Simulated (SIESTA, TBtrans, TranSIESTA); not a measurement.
# Transport through 4 layers of MgO(001) between Pd(100) leads (relaxed at zero bias, lead layers held), part 4 of 4

Aim: how much does the transmission of 4 layers of MgO(001) between Pd(100) leads (relaxed at zero bias, lead layers held) hang on the level of theory, and what does each level cost? The current runs along the third cell vector; the first and last atoms are layers of the leads.

SIESTA 5.4.2, TranSIESTA 5.4.2 and TBtrans 5.4.2; PBE, numerical atomic orbitals (DZP), PseudoDojo norm-conserving files converted to PSML; other levels are named step by step (the session's first sound run).

So far, conductance (G₀): step 5 (T(E) at 0 V) 6.2e-4; step 7 (case periodic cell) 6.3e-4; step 9 (case basis SZP, periodic cell) 8.9e-4.

In doubt: a PseudoDojo file used here is known to give poor structures and forces (steps 12, 13), which bears on pressures, cells, forces and phonons.

**10. Self-consistent junction, 0 V, case functional LDA, periodic cell**

This step: LDA, numerical atomic orbitals (DZP), PseudoDojo norm-conserving files converted to PSML; periodic run of the junction (SIESTA 5.4.2).

Changed here: functional LDA, periodic cell. The functional moves the levels of the channel against the Fermi level. The electrode was run again at this level first.

The input, DEV.fdf:

```
SystemLabel DEV
NumberOfAtoms 20
NumberOfSpecies 3
%block ChemicalSpeciesLabel
  1 46 Pd
  2 8 O
  3 12 Mg
%endblock ChemicalSpeciesLabel
LatticeConstant 1.0 Ang
%block LatticeVectors
  2.786001 0.000000 0.000000
  0.000000 2.786001 0.000000
  0.000000 0.000000 32.510000
%endblock LatticeVectors
AtomicCoordinatesFormat Ang
%block AtomicCoordinatesAndAtomicSpecies
  0.000000 0.000000 0.985000 1
  1.393000 1.393000 2.955000 1
  0.000000 0.000000 4.925000 1
  1.393000 1.393000 6.895000 1
  -0.000000 -0.000000 8.796777 1
  1.393000 1.393000 10.737979 1
  1.393000 1.393000 13.068219 2
  -0.000000 -0.000000 12.987343 3
  -0.000000 -0.000000 15.179136 2
  1.393000 1.393000 15.191877 3
  1.393000 1.393000 17.330847 2
  -0.000000 -0.000000 17.318040 3
  -0.000000 -0.000000 19.441815 2
  1.393000 1.393000 19.522563 3
  -0.000000 -0.000000 21.772020 1
  1.393000 1.393000 23.713238 1
  0.000000 0.000000 25.615000 1
  1.393000 1.393000 27.585000 1
  0.000000 0.000000 29.555000 1
  1.393000 1.393000 31.525000 1
%endblock AtomicCoordinatesAndAtomicSpecies
XC.Functional LDA
XC.Authors PW92
PAO.BasisSize DZP
PAO.EnergyShift 0.01 Ry
PAO.SplitNorm 0.15
Mesh.Cutoff 300 Ry
ElectronicTemperature 300 K
Spin non-polarized
MaxSCFIterations 200
SCF.MustConverge true
SCF.DM.Tolerance 0.0001
SCF.H.Tolerance 0.001 eV
SCF.Mixer.Method Pulay
SCF.Mixer.Weight 0.05
SCF.Mixer.History 10
WriteMullikenPop 1
%block kgrid.MonkhorstPack
  10 0 0 0.0
  0 10 0 0.0
  0 0 2 0.0
%endblock kgrid.MonkhorstPack
%block TS.Elecs
  Left
  Right
%endblock TS.Elecs
%block TS.Elec.Left
  HS ELEC.TSHS
  DM-init bulk
  chemical-potential Left
  semi-inf-direction -A3
  electrode-position 1
  bulk true
  Eta 0.0001 eV
  Out-of-core true
  tbt.Out-of-core false
%endblock TS.Elec.Left
%block TS.Elec.Right
  HS ELEC.TSHS
  DM-init bulk
  chemical-potential Right
  semi-inf-direction +A3
  electrode-position end -1
  bulk true
  Eta 0.0001 eV
  Out-of-core true
  tbt.Out-of-core false
%endblock TS.Elec.Right
%block TS.ChemPots
  Left
  Right
%endblock TS.ChemPots
%block TS.ChemPot.Left
  mu V/2
  contour.eq
    begin
      C-Left
      T-Left
    end
%endblock TS.ChemPot.Left
%block TS.Contour.C-Left
  part circle
  from -110.0 eV + V/2 to -10 kT + V/2
  points 40
  method g-legendre
%endblock TS.Contour.C-Left
%block TS.Contour.T-Left
  part tail
  from prev to inf
  points 10
  method g-fermi
%endblock TS.Contour.T-Left
%block TS.ChemPot.Right
  mu -V/2
  contour.eq
    begin
      C-Right
      T-Right
    end
%endblock TS.ChemPot.Right
%block TS.Contour.C-Right
  part circle
  from -110.0 eV - V/2 to -10 kT - V/2
  points 40
  method g-legendre
%endblock TS.Contour.C-Right
%block TS.Contour.T-Right
  part tail
  from prev to inf
  points 10
  method g-fermi
%endblock TS.Contour.T-Right
TS.Elecs.Neglect.Principal true
TS.Contours.Eq.Pole 2.5 eV
%block TS.Contours.nEq
  neq
%endblock TS.Contours.nEq
%block TS.Contour.nEq.neq
  part line
  from -|V|/2 - 5 kT to |V|/2 + 5 kT
  delta 0.02 eV
  method mid-rule
%endblock TS.Contour.nEq.neq
Diag.ParallelOverK true
SaveElectrostaticPotential true
DM.UseSaveDM true
SolutionMethod diagon
TS.HS.Save true
```

On the command line:

```bash
$ OMP_NUM_THREADS=1 mpirun -n 4 siesta DEV.fdf > lda.scf0.out
```

Output:

```text
[...]
initatomlists: Number of atoms, orbitals, and projectors:     20   316   300
siesta: k-grid: Number of k-points = 116
Attempting to read DM from file... Failed...
InitMesh: MESH = 30 x 30 x 360 = 324000
[...]
iscf     Eharris(eV)        E_KS(eV)     FreeEng(eV)     dDmax    Ef(eV) dHmax(eV)
[...]
scf:   26   -52313.504831   -52313.504833   -52313.568500  0.000079 -5.641923  0.002733
   scf:   27   -52313.504830   -52313.504831   -52313.568500  0.000073 -5.641929  0.003445
   scf:   28   -52313.504822   -52313.504827   -52313.568501  0.000183 -5.642034  0.001608
   scf:   29   -52313.504823   -52313.504825   -52313.568501  0.000077 -5.642058  0.000703
[...]
SCF Convergence by DM+H criterion
max |DM_out - DM_in|         :     0.0000774548
max |H_out - H_in|      (eV) :     0.0007028479
SCF cycle converged after 29 iterations
siesta:         Total =  -52313.504825
siesta:         Fermi =      -5.642058
Job completed
```

It took 2.3 min on 4 MPI ranks of Arm Neoverse V1, shared host; peak memory 1 GiB.

Counted from each run's Fermi level, the end layer's on-site energies lie 0.045 eV from those of the bulk electrode, a small step on average. The largest force on an atom between the electrode layers is 0.32 eV/Å.

**11. T(E) at 0 V, case functional LDA, periodic cell**

This step: LDA, numerical atomic orbitals (DZP), PseudoDojo norm-conserving files converted to PSML; Hamiltonian of the periodic cell between leads' self-energies (TBtrans 5.4.2).

The input, TBT.fdf:

```
TS.Voltage 0 eV
TBT.HS DEV.TSHS
%block TBT.k
  18 0 0 0.0
  0 18 0 0.0
  0 0 1 0.0
%endblock TBT.k
%block TBT.Contour.line
  from -0.62 eV to 0.62 eV
  delta 0.04 eV
  method mid-rule
%endblock TBT.Contour.line
TBT.T.Bulk true
TBT.DOS.Gf true
TBT.T.Eig 0
TBT.Elecs.Eta 0.0001 eV
%include DEV.fdf
```

On the command line:

```bash
$ OMP_NUM_THREADS=1 mpirun -n 4 tbtrans TBT.fdf > lda.tbt0.out
```

Output:

```text
[set-up: chosen lines alone; mixer, timer, moment and ruler lines and repeats of a warning are left out throughout]
                           *  WELCOME TO TBtrans  *
reinit: Reading from file TBT.fdf
reinit: System Label: DEV
tbt: Number of transport k-points = 164
tbt: Electronic temperature (reference)             =  300.0000 K
tbt: No applied bias
tbt:           >> Electrodes <<
tbt: >> Left
tbt:   Chemical shift                               =    0.000000 eV
tbt:   Electronic temperature                       =  300.000000 K
[...]
tbt:   Chemical shift                               =    0.000000 eV
tbt:   Electronic temperature                       =  300.000000 K
tbt:   Electrode self-energy imaginary Eta          =  0.1000E-03 eV
ts:              >> TBtrans contour <<
 Left principal cell is perfect!
 Right principal cell is perfect!
Region (12): [A]-device
  [ 5 -- 16 ]
  [ 1 -- 4 ]
  [ 17 -- 20 ]
  [ 12 -- 16 ]
Region (3): [TRI] device region
tbt: [memory] sum of electrode and sparse: 7.128 MB
tbt: Estimated file size of DEV.TBT.nc: 6.197 MB
[...]
Currents (ensure entire Fermi function window):
Left -> Right, V [V] / I [A]:  0.00000     V /  0.00000     A
Left -> Right, V [V] / P [W]:  0.00000     V /  0.00000     W
```

It took 66 s on 4 MPI ranks; peak memory 0.21 GiB.

One spin. The transmission by energy, zero at the Fermi level:

energy (eV), transmission and a bar from the least value:
```
   -0.600    0.00060 #
   -0.560    0.00070 ##
   -0.520    0.00164 ###################
   -0.480    0.00152 #################
   -0.440    0.00056 
   -0.400    0.00063 #
   -0.360    0.00069 ##
   -0.320    0.00073 ###
   -0.280    0.00063 #
   -0.240    0.00066 ##
   -0.200    0.00066 ##
   -0.160    0.00069 ##
   -0.120    0.00064 #
   -0.080    0.00062 #
   -0.040    0.00230 ##############################
    0.000    0.00071 ###
    0.040    0.00058 
    0.080    0.00069 ##
    0.120    0.00065 ##
    0.160    0.00069 ##
    0.200    0.00072 ###
    0.240    0.00075 ###
    0.280    0.00078 ####
    0.320    0.00081 ####
    0.360    0.00085 #####
    0.400    0.00088 ######
    0.440    0.00091 ######
    0.480    0.00095 #######
    0.520    0.00098 #######
    0.560    0.00101 ########
    0.600    0.00106 #########
```

The conductance is 9.6e-4 G0, 1.5 times that of the case PBE, DZP. That is a thermal mean; T at the Fermi level itself gives 7.1e-4 G0, and T(E) is not smooth near it. Per area that is a resistance of 1.05 Ω µm².

**12. The junction at zero bias**

This step: PBE, numerical atomic orbitals (DZP), PseudoDojo norm-conserving files converted to PSML; periodic run of the junction (SIESTA 5.4.2).

 The transverse mesh named in this case acts in the transmission step alone.

DEV.fdf, as its differences from that of step 10:

```diff
@@ -37,4 +37,4 @@
 %endblock AtomicCoordinatesAndAtomicSpecies
-XC.Functional LDA
-XC.Authors PW92
+XC.Functional GGA
+XC.Authors PBE
 PAO.BasisSize DZP
```

On the command line:

```bash
$ OMP_NUM_THREADS=1 mpirun -n 4 siesta DEV.fdf > dense.scf0.out
```

Output:

```text
[...]
initatomlists: Number of atoms, orbitals, and projectors:     20   316   300
siesta: k-grid: Number of k-points = 116
Attempting to read DM from file... Failed...
InitMesh: MESH = 30 x 30 x 360 = 324000
[...]
iscf     Eharris(eV)        E_KS(eV)     FreeEng(eV)     dDmax    Ef(eV) dHmax(eV)
[...]
scf:   29   -52500.453813   -52500.453813   -52500.516564  0.000093 -5.436286  0.001572
   scf:   30   -52500.453812   -52500.453813   -52500.516564  0.000025 -5.436303  0.001307
   scf:   31   -52500.453812   -52500.453812   -52500.516564  0.000006 -5.436309  0.001268
   scf:   32   -52500.453806   -52500.453809   -52500.516564  0.000060 -5.436379  0.000482
[...]
SCF Convergence by DM+H criterion
max |DM_out - DM_in|         :     0.0000597983
max |H_out - H_in|      (eV) :     0.0004822847
SCF cycle converged after 32 iterations
siesta:         Total =  -52500.453809
siesta:         Fermi =      -5.436379
Job completed
```

Elapsed: 2.6 min, on 4 MPI ranks; peak memory 1 GiB.

Counted from each run's Fermi level, the end layer's on-site energies lie 0.042 eV from those of the bulk electrode, a small step on average.

**13. T(E) at 0 V (run 2)**

This step: PBE, numerical atomic orbitals (DZP), PseudoDojo norm-conserving files converted to PSML; Hamiltonian of the periodic cell between leads' self-energies (TBtrans 5.4.2).

TBT.fdf, as its differences from that of step 11:

```diff
@@ -3,4 +3,4 @@
 %block TBT.k
-  18 0 0 0.0
-  0 18 0 0.0
+  36 0 0 0.0
+  0 36 0 0.0
   0 0 1 0.0
```

On the command line:

```bash
$ OMP_NUM_THREADS=1 mpirun -n 4 tbtrans TBT.fdf > dense.tbt0.out
```

Output:

```text
[set-up: chosen lines alone; mixer, timer, moment and ruler lines and repeats of a warning are left out throughout]
                           *  WELCOME TO TBtrans  *
reinit: Reading from file TBT.fdf
reinit: System Label: DEV
tbt: Number of transport k-points = 650
tbt: Electronic temperature (reference)             =  300.0000 K
tbt: No applied bias
tbt:           >> Electrodes <<
tbt: >> Left
tbt:   Chemical shift                               =    0.000000 eV
tbt:   Electronic temperature                       =  300.000000 K
[...]
tbt:   Chemical shift                               =    0.000000 eV
tbt:   Electronic temperature                       =  300.000000 K
tbt:   Electrode self-energy imaginary Eta          =  0.1000E-03 eV
ts:              >> TBtrans contour <<
 Left principal cell is perfect!
 Right principal cell is perfect!
Region (12): [A]-device
  [ 5 -- 16 ]
  [ 1 -- 4 ]
  [ 17 -- 20 ]
  [ 12 -- 16 ]
Region (3): [TRI] device region
tbt: [memory] sum of electrode and sparse: 7.628 MB
tbt: Estimated file size of DEV.TBT.nc: 24.545 MB
[...]
Currents (ensure entire Fermi function window):
Left -> Right, V [V] / I [A]:  0.00000     V /  0.00000     A
Left -> Right, V [V] / P [W]:  0.00000     V /  0.00000     W
```

It took 4.3 min on 4 MPI ranks; peak memory 0.34 GiB.

One spin. Transmission against energy, zero at the Fermi level:

```
energy (eV)  transmission
     -0.600        8.0e-4
     -0.560       0.00386
     -0.480        8.2e-4
     -0.440        8.8e-4
     -0.360       0.00149
     -0.320        7.3e-4
     -0.240        6.8e-4
     -0.200        8.0e-4
     -0.160        7.4e-4
     -0.120       0.00681
     -0.080        7.6e-4
     -0.040        8.3e-4
      0.000        9.5e-4
      0.040        6.0e-4
      0.080        7.0e-4
      0.160        6.7e-4
      0.200        7.0e-4
      0.240        7.3e-4
      0.320        8.0e-4
      0.360        8.3e-4
      0.440        8.9e-4
      0.480        9.3e-4
      0.560        9.9e-4
      0.600       0.00103
```

The conductance is 8.6e-4 G0, 39 % over that of the case PBE, DZP. Per area that is a resistance of 1.16 Ω µm².

**14. Levels compared**

This step: transmission of one junction over levels of basis, functional and code, with cost (SIESTA post-processed).

The levels are set side by side. They share one geometry, unless a row names other leads, so they differ by the settings that each row names.

Times from shared hosts. Ladder, by row:

```
                                 level  program  T at E_F, sum over listed spins  conductance (G0)  r.m.s. of T(E) from the first row  core-minutes, all zero-bias steps
                              PBE, DZP  TBtrans                          6.69e-4           6.19e-4                                  0                              27.85
                         periodic cell  TBtrans                          6.41e-4           6.29e-4                            7.45e-4                              15.81
              basis SZP, periodic cell  TBtrans                          9.81e-4           8.94e-4                            7.70e-4                               7.72
         functional LDA, periodic cell  TBtrans                          7.09e-4           9.56e-4                            8.12e-4                              14.32
periodic cell, transverse k mesh 36×36  TBtrans                          9.48e-4           8.60e-4                           0.001453                              28.49
```

1e-10 stands for smaller values and for energies where a level's lead has no channel. Transmission against energy, zero at the Fermi level:

```
energy (eV)  PBE, DZP  periodic cell  basis SZP, periodic cell  functional LDA, periodic cell  periodic cell, transverse k mesh …
     -0.600    5.4e-4         5.9e-4                   0.00117                         6.0e-4                              8.0e-4
     -0.560    5.0e-4         6.1e-4                   0.00130                         7.0e-4                             0.00386
     -0.520    7.8e-4        0.00140                   0.00245                        0.00164                              8.9e-4
     -0.480   0.00108        0.00138                   0.00174                        0.00152                              8.2e-4
     -0.440    6.5e-4         6.0e-4                   0.00114                         5.6e-4                              8.8e-4
     -0.400    4.8e-4         5.4e-4                   0.00121                         6.3e-4                              7.3e-4
     -0.360    5.4e-4         7.5e-4                   0.00114                         6.9e-4                             0.00149
     -0.320   0.00182         6.9e-4                   0.00187                         7.3e-4                              7.3e-4
     -0.280    5.2e-4         6.0e-4                   0.00123                         6.3e-4                              8.4e-4
     -0.200    5.5e-4         6.4e-4                   0.00135                         6.6e-4                              8.0e-4
     -0.160   0.00458         6.9e-4                   0.00136                         6.9e-4                              7.4e-4
     -0.120    7.4e-4         7.4e-4                   0.00109                         6.4e-4                             0.00681
     -0.080    6.6e-4         6.0e-4                   0.00103                         6.2e-4                              7.6e-4
     -0.040    5.7e-4         5.7e-4                    7.9e-4                        0.00230                              8.3e-4
      0.000    6.7e-4         6.4e-4                    9.8e-4                         7.1e-4                              9.5e-4
      0.040    5.4e-4         5.8e-4                    8.6e-4                         5.8e-4                              6.0e-4
      0.080    5.8e-4         9.2e-4                    7.7e-4                         6.9e-4                              7.0e-4
      0.120    6.0e-4         6.4e-4                    7.9e-4                         6.5e-4                              6.4e-4
      0.160    6.3e-4         6.7e-4                    8.0e-4                         6.9e-4                              6.7e-4
      0.200    6.6e-4         7.1e-4                    8.5e-4                         7.2e-4                              7.0e-4
      0.280    7.2e-4         7.6e-4                    9.4e-4                         7.8e-4                              7.6e-4
      0.320    7.6e-4         8.0e-4                    9.7e-4                         8.1e-4                              8.0e-4
      0.360    8.0e-4         8.3e-4                   0.00101                         8.5e-4                              8.3e-4
      0.400    8.4e-4         8.6e-4                   0.00105                         8.8e-4                              8.6e-4
      0.440    8.8e-4         8.9e-4                   0.00108                         9.1e-4                              8.9e-4
      0.520    9.7e-4         9.6e-4                   0.00117                         9.8e-4                              9.6e-4
      0.560   0.00102         9.9e-4                   0.00121                        0.00101                              9.9e-4
      0.600   0.00107        0.00103                   0.00124                        0.00106                             0.00103
```

**15. Outcome**

| Quantity | Value |
| --- | --- |
| conductance, PBE, DZP | 6.2e-4 G₀ |
| conductance, periodic cell | 6.3e-4 G₀ |
| conductance, basis SZP, periodic cell | 8.9e-4 G₀ |
| conductance, functional LDA, periodic cell | 9.6e-4 G₀ |
| conductance, periodic cell, transverse k mesh 36×36 | 8.6e-4 G₀ |
| largest force component left on a free atom in the relaxation shown, at its settings | 0.0632 eV/Å |

**Reading.** The conductance is 6.2e-4 G0 by PBE, DZP and spans 6.2e-4 (PBE, DZP) to 9.6e-4 G0 (functional LDA, periodic cell) over the 5 levels of the ladder counted here; side tests aren't counted. So the choice matters moderately. In the case PBE, DZP the junction passes 0.038 % of what the lead's channels allow, which is tunnelling. Among rungs that give a conductance the cost spans 7.7 to 28 core-minutes on shared hosts, where costs within about 30 % count as alike and the number of cycles enters too; among the ladder's rungs the cheapest within 10 % of the conductance by PBE, DZP is periodic cell, a match at the Fermi level that need not hold over the whole curve. In the case functional LDA, periodic cell T(E) doesn't run one way near the Fermi level; it lies from 5.8e-4 to 0.0023 within 0.08 eV. T(E) is not on one transverse mesh throughout (18×18 and 36×36), so differences between cases hold the meshes' errors too. TranSIESTA warns that the electrodes have fewer than the 20 k-points along the current that it recommends. The first level has open boundaries; rungs on a periodic cell are best compared with each other, since against an open run the change of boundary enters too. The barrier is strained to the lead's lattice, with one termination and registry; semilocal functionals give it too small a gap. Of the session's 17 records, 4 are not shown: repeated electrode runs and relaxations, cycles of the same form as earlier ones, some side tests of settings, or summaries that rest on unsound runs.

[Logs are printed without paths, hosts, clocks, repeated set-up lines and the standing remarks that a program may print on its own settings, such as how far it seeks lower states.]

[Hosts, paths, dates, database ids (printed as entryN), source tags and the programs' standing remarks are cut or masked in the printed files.]

[The hand estimate by Mott's formula is printed only where it lies within 25 % of the full integral.]
